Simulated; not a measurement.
# CdSe monolayer under uniaxial strain along the armchair direction, normal to a, with the width clamped, part 2 of 3

Aim: how do the optical modes of CdSe monolayer shift and split under this strain?

DFT PBEsol, scalar-relativistic, plane waves, PAW; PAW set soft_1.

So far: Set-up; Bringing the structure to rest.

### Step 3. Tight relaxation

Phonons need small forces and stress, so the relaxation is finished with tight tolerances on 9×9×1 k points.

File input.yaml:

```yaml
crystal:
  lattice:
    - [4.36145681, 0.0, 0.0]
    - [-2.180728405, 3.777132395, 0.0]
    - [0.0, 0.0, 24.4]
  atoms:
    - { symbol: Cd, position: [0.3333333333, 0.6666666667, 0.4158831662] }
    - { symbol: Se, position: [0.6666666667, 0.3333333333, 0.403788965] }
  periodic: [true, true, false]
kpoints:
  mp_grid: { grid: [9, 9, 1] }
hamiltonian:
  xc: pbesol
  pseudopotentials: { kind: paw, paw: { folder: soft_1 }, xc_functional: pbe }
scf:
  occupations: { method: fixed }
output:
  forces: true
  stress: true
  eigenvalues: true
  write_density: true
  write_potential: true
  elf: true
  volumetric_format: npy
relax:
  adjacent_minimum: "off"
  f_tol: 0.001
  max_steps: 60
  cell: { stress_2d_tol: 0.002 }
```

On the command line:

```bash
$ dft run input.yaml --threads 4 --pin off --max-ram 16384MiB --backend cpu --events-out ev --progress --plain --runs-dir out
```

Numbers of over 12 decimals in the logs are rounded to 6 here.

Output:

```text
[...]
Crystal: 2 atoms, lattice volume = 401.961 Å³
Basis set: ecut = 420 eV, 7935 PW (Γ), exchange–correlation on 60×60×360 points (8 copies of the dense FFT grid, shifted against one another)
Bands: 22, of which v1, the nominal top of the filled ones, is band 18 counted from 1 (17 counted from 0)
Symmetry: 6 space group operations
[...]
k-points: 12 of 81 (time reversal used)
[...]
° read free of the cell's end (the report's vacuum.weakly_bound_levels)
--- Relaxed structure (1 steps of the walk, 1 accepted, 1 SCFs on fresh bases) ---
[...]
cell:  # Å, volume = 401.9607 Å³
    - [4.361457, 0.0, 0.0]
    - [-2.180728, 3.777132, 0.0]
    - [0.0, 0.0, 24.4]
  atoms:
    - { symbol: Cd, position: [0.333333, 0.666667, 0.415883] }
    - { symbol: Se, position: [0.666667, 0.333333, 0.403788965] }
[key lines of the parts left out:]
SCF converged after 10 iterations
Free energy (F): -13608.841663 eV
Fermi energy:    -5.702262 eV
P = ½ c Tr σ = 0.0018 N/m
```

Elapsed: 10 s, on 4 threads of Arm Neoverse V1, shared host; peak memory 0.68 GiB.

Little changed from the start: no atom moved by 0.005 Å and no cell edge by 0.1 %.

Electrostatic potential energy in the ac plane at fractional y = 0.333, with atoms of Se within 0.2 Å of it. With pseudopotentials it is smooth inside the atoms' cores, unlike the true potential.

Ten even steps from '0' (-8.1 eV) to '9' (0.4 eV), each cell a mean:
```
99999999999999
99999999999999
99999999999999
99999999999999
99999999999999
99999999999999
99999999999999
99999999999999
99999999999999
99999999999999
99999999999999
99899999999999
88788899989998
54345531121125
55455410354003
88888887655688
99999999999999
99999999999999
99999999999999
99999999999999
99999999999999
99999999999999
99999999999999
99999999999999
```
Columns run along a (4.4 Å; values clipped at the 3rd and 97th percentile), rows up along c (24.4 Å). Atoms in or near the plane, at fractional coordinates: Se at (0.67, 0.40).

Valence density in the ac plane at fractional y = 0.333, with atoms of Se within 0.2 Å of it. It is the smooth field of the valence electrons, not physical close to the nuclei.

Ten steps, logarithmic in the rise over the least value, from '_' (0 e/Å³) to '@' (23 e/Å³), each cell a mean:
```
____________________________
____________________________
____________________________
____________________________
____________________________
____________________________
____________________________
____________________________
____________________________
____________________________
____________________________
____________________________
____________________________
..__..__......::++**++--::..
..______....::==##@@%%++::..
______________..........____
____________________________
____________________________
____________________________
____________________________
____________________________
____________________________
____________________________
____________________________
```
Columns run along a (4.4 Å), rows up along c (24.4 Å). Atoms in or near the plane, at fractional coordinates: Se at (0.67, 0.40).

ELF in the ac plane at fractional y = 0.333, with atoms of Se within 0.2 Å of it. It is the smooth field of the valence electrons, not physical close to the nuclei.

Ten even steps from '0' (0.00) to '9' (0.82), each cell a mean:
```
00000000000000
00000000000000
00000000000000
00000000000000
00000000000000
00000000000000
00000000000000
00000000000000
00000000000000
00000000000000
00000000000000
00000001111100
11111246777642
32222589878986
32123688645897
20001468999975
00000013444321
00000000000000
00000000000000
00000000000000
00000000000000
00000000000000
00000000000000
00000000000000
```
Columns run along a (4.4 Å), rows up along c (24.4 Å). Atoms in or near the plane, at fractional coordinates: Se at (0.67, 0.40).

The largest force component left is 0.74 meV/Å, within the tolerances set.

### Step 4. Modes at rest

Phonons follow from the second derivative of the energy, found here by linear response.

The modes at rest are the reference of the series.

input.yaml, the sections that differ from step 3:

```yaml
output:
  eigenvalues: true
phonons:
  method: dfpt
# crystal, kpoints, hamiltonian, scf: as in step 3
# relax: removed
```

Output:

```text
[...]
Crystal: 2 atoms, lattice volume = 401.961 Å³
Basis set: ecut = 420 eV, 7935 PW (Γ), exchange–correlation on 60×60×360 points (8 copies of the dense FFT grid, shifted against one another)
Bands: 22, of which v1, the nominal top of the filled ones, is band 18 counted from 1 (17 counted from 0)
Symmetry: 6 space group operations
k-points: 25 of 81 (irreducible under 2 space group operations, time reversal used)
[...]
SCF iter   1: F=—  HF=-13609.418497 eV  |F-HF|=—  |Δ(HF+E_count)|=         —  Δρ=1.37e-2  dr2=1.80e0  ethr=3.10e-3  ⟨swp⟩=6.6  Hψ=2545  notcnv=0  defer=46
[...]
SCF iter  11: F=-13608.841663 eV  HF=-13608.841663 eV  |F-HF|=1.82e-12  |Δ(HF+E_count)|=    0.00e0  Δρ=1.10e-7  dr2=4.20e-11  ethr=1.00e-12  ⟨swp⟩=22.2  Hψ=5157  notcnv=0
SCF 1 converged in 11 iterations: F = -13608.841663 eV  dr2 = 4.20e-11
[...]
DFPT response loops at Γ: preconditioner auto → none (the input reference at scf.mixing.eps_inf says where Resta's filter doesn't serve); β = 0.50; Broyden in place of MSR1
SCF converged after 11 iterations
Free energy (F): -13608.841663 eV
[...]
Internal energy: -13608.841663 eV  (E = F + TS)
E sigma→0 (E₀):  -13608.841663 eV
Fermi energy:    -5.702262 eV
[...]
--- Band table (eV; the first three rows and the last of 25) ---
  k-point 0: bands = [... 14 lower, -12.9371, -7.0167, -5.7023, -5.7023, -4.4553, -0.9211 (-0.9227°), -0.0636, 0.1966]
  k-point 1: bands = [... 14 lower, -12.9247, -6.9879, -6.4847, -5.8849, -3.6824, -0.8395 (-0.8407°), -0.0068, 0.2903]
  k-point 2: bands = [... 14 lower, -12.8924, -7.8144, -6.5945, -6.3016, -2.8167, -0.8227 (-0.8227°), 0.0858, 0.4684]
  k-point 24: bands = [... 14 lower, -12.7903, -8.9817, -7.4276, -6.1077, -1.7583, -0.6974 (-0.6974°), 0.3703, 1.2094]
  ° read free of the cell's end (the report's vacuum.weakly_bound_levels)
--- Phonons (Γ-DFPT): 4 representative perturbations + reference, on 25 of 81 k-points (Σ response iterations 17) ---
  k mesh reduced under 2 symmetry operations, with k and −k counted as one. Each operation leaves every solved perturbation unchanged. A smaller set is not used because it would not reduce the number of displacements times k-points to solve
  ASR residual: 9.005e-5 → 0.000e0 eV/Å²; symmetrization residual: 6.647e-5 eV/Å²
  ASR residual per site (eV/Å²): 9.00e-5 1.16e-5
  Γ frequencies (cm⁻¹): 0.00 0.00 0.00 52.43 212.73 212.73
  non-analytic LO–TO correction: not included (Born effective charges unavailable; polar crystals: no LO–TO splitting at Γ)
```

The job ended after 35 s (4 threads; peak memory 1.2 GiB).

Reading the cycles: dr2 is the Hartree energy of the density residual (eV), the measure of convergence; HF is the Harris–Foulkes estimate of the energy, which meets the free energy F at convergence.

Numbers from this step:

| Property | Result |
| --- | --- |
| sum-rule residual before enforcement | 9.00e-5 eV/Å² |
| point group | 3m |
| highest optical mode at the zone centre (no LO-TO term) | 212.7 cm⁻¹ |
| lowest optical zone-centre mode | 52.43 cm⁻¹ |

Without the LO-TO term. Patterns of degenerate modes are one choice out of their space. The modes at Γ (shares of kinetic energy by element, %):

| mode | frequency (cm⁻¹) | symmetry | Cd % | Se % |
| --- | --- | --- | --- | --- |
| 1 | 0.0 | acoustic | 59 | 41 |
| 2 | 0.0 | acoustic | 59 | 41 |
| 3 | 0.0 | acoustic | 59 | 41 |
| 4 | 52.4 | A1 | 41 | 59 |
| 5 | 212.7 | E | 41 | 59 |
| 6 | 212.7 | E | 41 | 59 |

Displacements in mode 4 (52.4 cm⁻¹), the largest set to 1:
```
Cd1  0.00  0.00 -0.70
Se2  0.00  0.00  1.00
```

Displacements in mode 5 (212.7 cm⁻¹), the largest set to 1:
```
Cd1  0.00 -0.70  0.00
Se2  0.00  1.00  0.00
```

Before it was imposed, the acoustic sum rule was missed by 9.0e-5 eV/Å². Small misses are needed for a sound result but don't prove that mesh and cutoff are converged. The lowest optical mode is real, 52.4 cm⁻¹.

### Step 5. Relaxation of a member: uniaxial strain of +5 % along the armchair direction, normal to a, with the width clamped

The cell takes a uniaxial strain of +5 % along the armchair direction, normal to a, with the width clamped. The cell is held, and the atoms relax in it.

input.yaml, the sections that differ from step 4:

```yaml
crystal:
  lattice:
    - [4.36145681, 0.0, 0.0]
    - [-2.180728405, 3.9659890145, 0.0]
    - [0.0, 0.0, 24.4]
  atoms:
    - { symbol: Cd, position: [0.3360267084, 0.6720534167, 0.4098330138] }
    - { symbol: Se, position: [0.6639732916, 0.3279465833, 0.4098391174] }
  periodic: [true, true, false]
scf:
  occupations: { method: gaussian, width: 0.02 }
output:
  forces: true
  stress: true
  eigenvalues: true
relax:
  adjacent_minimum: "off"
  f_tol: 0.001
  max_steps: 60
# kpoints, hamiltonian: as in step 4
# phonons: removed
```

Output:

```text
[...]
° read free of the cell's end (the report's vacuum.weakly_bound_levels)
--- Relaxed structure (3 steps of the walk, 3 accepted, 0 SCFs on fresh bases) ---
  F+E_penalty+E_count = -13608.79846705 eV   max|allowed force component| = 5.569e-6 eV/Å
  cell:  # Å, volume = 422.0588 Å³
    - [4.36145681, 0.0, 0.0]
    - [-2.180728405, 3.9659890145, 0.0]
    - [0.0, 0.0, 24.4]
  atoms:
    - { symbol: Cd, position: [0.336557, 0.673114, 0.409836] }
    - { symbol: Se, position: [0.663443, 0.326886, 0.409836] }
[key lines of the parts left out:]
SCF converged after 4 iterations
Free energy (F): -13608.798467 eV
Fermi energy:    -5.338130 eV
P = ½ c Tr σ = -1.2825 N/m
```

Wall time 20 s (4 threads); peak memory 0.78 GiB.

No atom moved by 0.005 Å in the relaxation.

Numbers from this step:

```yaml
gap_on_the_k_mesh: 0.8450 eV
area_per_atom: 8.649 Å²
```

The largest force component left is 0.0066 meV/Å.

### Step 6. Zone-centre modes of the member: uniaxial strain of +5 % along the armchair direction, normal to a, with the width clamped

The zone-centre modes follow for uniaxial strain of +5 % along the armchair direction, normal to a, with the width clamped.

input.yaml, the sections that differ from step 5:

```yaml
crystal:
  lattice:
    - [4.36145681, 0.0, 0.0]
    - [-2.180728405, 3.9659890145, 0.0]
    - [0.0, 0.0, 24.4]
  atoms:
    - { symbol: Cd, position: [0.3365570403, 0.6731140807, 0.4098360656] }
    - { symbol: Se, position: [0.6634429597, 0.3268859193, 0.4098360656] }
  periodic: [true, true, false]
scf:
  occupations: { method: fixed }
output:
  eigenvalues: true
phonons:
  method: dfpt
# kpoints, hamiltonian: as in step 5
# relax: removed
```

Output:

```text
Warning: crystal.symmetry: narrowed to the stabiliser of the run's FFT grids — unitary ops 4 → 2. A phonons.method: dfpt run fills in the rows of the dynamical matrix that it does not solve by its symmetry operations, which is exact only for operations that map its FFT grids onto themselves: filled in by any other, the frequencies could depend on the order in which like atoms are typed, or, by more than the grids' own error, on where the crystal sits among the grids' points. Excluded: 2 operations. The run can therefore solve more perturbations, solve them on more k-points, or both, and cost more. [rest of the remark cut]
[...]
Crystal: 2 atoms, lattice volume = 422.059 Å³
Basis set: ecut = 420 eV, 8311 PW (Γ), exchange–correlation on 64×64×360 points (8 copies of the dense FFT grid, shifted against one another)
Bands: 22, of which v1, the nominal top of the filled ones, is band 18 counted from 1 (17 counted from 0)
Symmetry: 4 space group operations
k-points: 25 of 81 (irreducible under 2 space group operations, time reversal used)
[...]
SCF iter   1: F=—  HF=-13609.398053 eV  |F-HF|=—  |Δ(HF+E_count)|=         —  Δρ=1.34e-2  dr2=1.81e0  ethr=3.10e-3  ⟨swp⟩=6.4  Hψ=2530  notcnv=0  defer=42
[...]
SCF iter  10: F=-13608.798467 eV  HF=-13608.798467 eV  |F-HF|=5.09e-11  |Δ(HF+E_count)|=  2.26e-10  Δρ=1.04e-7  dr2=2.32e-11  ethr=1.00e-12  ⟨swp⟩=23.6  Hψ=5198  notcnv=0
SCF 1 converged in 10 iterations: F = -13608.798467 eV  dr2 = 2.32e-11
[...]
SCF converged after 10 iterations
Free energy (F): -13608.798467 eV
[...]
Internal energy: -13608.798467 eV  (E = F + TS)
E sigma→0 (E₀):  -13608.798467 eV
Fermi energy:    -5.760663 eV
[...]
--- Band table (eV; the first three rows and the last of 25) ---
  k-point 0: bands = [... 14 lower, -13.0227, -6.8243, -6.0704, -5.7607, -4.9156, -0.5493 (-0.5512°), -0.4634, 0.4713]
  k-point 1: bands = [... 14 lower, -13.0177, -6.9061, -6.7400, -5.9182, -4.0879, -0.5633 (-0.5642°), -0.3460, 0.3125]
  k-point 2: bands = [... 14 lower, -13.0059, -8.0179, -6.5104, -6.2799, -3.0736, -0.7500 (-0.7500°), -0.1291, 0.3706]
  k-point 24: bands = [... 14 lower, -12.8890, -8.9448, -7.5303, -6.0312, -1.8744, -1.1657, -0.0028, 1.1354]
  ° read free of the cell's end (the report's vacuum.weakly_bound_levels)
[...]
ASR residual: 1.253e-4 → 0.000e0 eV/Å²; symmetrization residual: 6.045e-5 eV/Å²
  The last average, over the group as it would stand without the narrowing to the FFT grids, took up to 2.824e-5 eV/Å² of the zone centre's force constants
  ASR residual per site (eV/Å²): 5.93e-5 1.25e-4
  Γ frequencies (cm⁻¹): 0.00 0.00 0.00 20.86 190.55 191.61
[...]
```

The job ended after 49 s (4 threads; peak memory 1.3 GiB; 3.1 min of CPU time).

This step gave:

* gap on the k-mesh: 0.8451 eV
* sum-rule residual before enforcement: 1.25e-4 eV/Å²
* point group: mm2
* highest optical mode at the zone centre (no LO-TO term): 191.6 cm⁻¹
* lowest optical zone-centre mode: 20.86 cm⁻¹

Without the LO-TO term. Patterns of degenerate modes are one choice out of their space. Modes at Γ, with each element's share of the kinetic energy:

| mode | frequency (cm⁻¹) | symmetry | Cd % | Se % |
| --- | --- | --- | --- | --- |
| 1 | 0.0 | acoustic | 59 | 41 |
| 2 | 0.0 | acoustic | 59 | 41 |
| 3 | 0.0 | acoustic | 59 | 41 |
| 4 | 20.9 | B1 | 41 | 59 |
| 5 | 190.6 | A1 | 41 | 59 |
| 6 | 191.6 | B2 | 41 | 59 |

Displacements in mode 4 (20.9 cm⁻¹), the largest set to 1:
```
Cd1  0.00  0.00 -0.70
Se2  0.00  0.00  1.00
```

Displacements in mode 6 (191.6 cm⁻¹), the largest set to 1:
```
Cd1 -0.70  0.00  0.00
Se2  1.00  0.00  0.00
```

The lowest optical mode is real, 20.9 cm⁻¹, and the highest lies at 191.6 cm⁻¹.

Between step 4 and this run (strain 5 %) the value for the highest optical mode at the zone centre (no LO-TO term) moves from 213 cm⁻¹ to 192 cm⁻¹ (-10 %).

### Step 7. A member of the series: uniaxial strain of -3 % along the armchair direction, normal to a, with the width clamped

The cell takes a uniaxial strain of -3 % along the armchair direction, normal to a, with the width clamped. The cell is held, and the atoms relax in it.

input.yaml, the sections that differ from step 6:

```yaml
crystal:
  lattice:
    - [4.36145681, 0.0, 0.0]
    - [-2.180728405, 3.6638184232, 0.0]
    - [0.0, 0.0, 24.4]
  atoms:
    - { symbol: Cd, position: [0.3316911804, 0.6633823608, 0.4176641088] }
    - { symbol: Se, position: [0.6683088196, 0.3366176392, 0.4020080224] }
  periodic: [true, true, false]
scf:
  occupations: { method: gaussian, width: 0.02 }
output:
  forces: true
  stress: true
  eigenvalues: true
relax:
  adjacent_minimum: "off"
  f_tol: 0.001
  max_steps: 60
# kpoints, hamiltonian: as in step 6
# phonons: removed
```

Output:

```text
[...]
Crystal: 2 atoms, lattice volume = 389.902 Å³
Basis set: ecut = 420 eV, 7615 PW (Γ), exchange–correlation on 60×60×360 points (8 copies of the dense FFT grid, shifted against one another)
Bands: 22, of which v1, the nominal top of the filled ones, is band 18 counted from 1 (17 counted from 0)
Symmetry: 2 space group operations
[...]
° read free of the cell's end (the report's vacuum.weakly_bound_levels)
--- Relaxed structure (4 steps of the walk, 4 accepted, 0 SCFs on fresh bases) ---
  F+E_penalty+E_count = -13608.82655878 eV   max|allowed force component| = 9.351e-5 eV/Å
  cell:  # Å, volume = 389.9019 Å³
    - [4.36145681, 0.0, 0.0]
    - [-2.180728405, 3.6638184232, 0.0]
    - [0.0, 0.0, 24.4]
  atoms:
    - { symbol: Cd, position: [0.330798, 0.661595, 0.418465] }
    - { symbol: Se, position: [0.669202, 0.338405, 0.401207] }
[key lines of the parts left out:]
SCF converged after 5 iterations
Free energy (F): -13608.826559 eV
Fermi energy:    -4.799398 eV
P = ½ c Tr σ = 0.7576 N/m
```

The job ended after 24 s (4 threads; peak memory 0.75 GiB; 95 s of CPU time).

[end of part 2 of 3]

[Logs are printed without paths, hosts, clocks, repeated set-up lines and the standing remarks that a program may print on its own settings, such as how far it seeks lower states.]

[Hosts, paths, dates, database ids (printed as entryN), source tags and the programs' standing remarks are cut or masked in the printed files.]
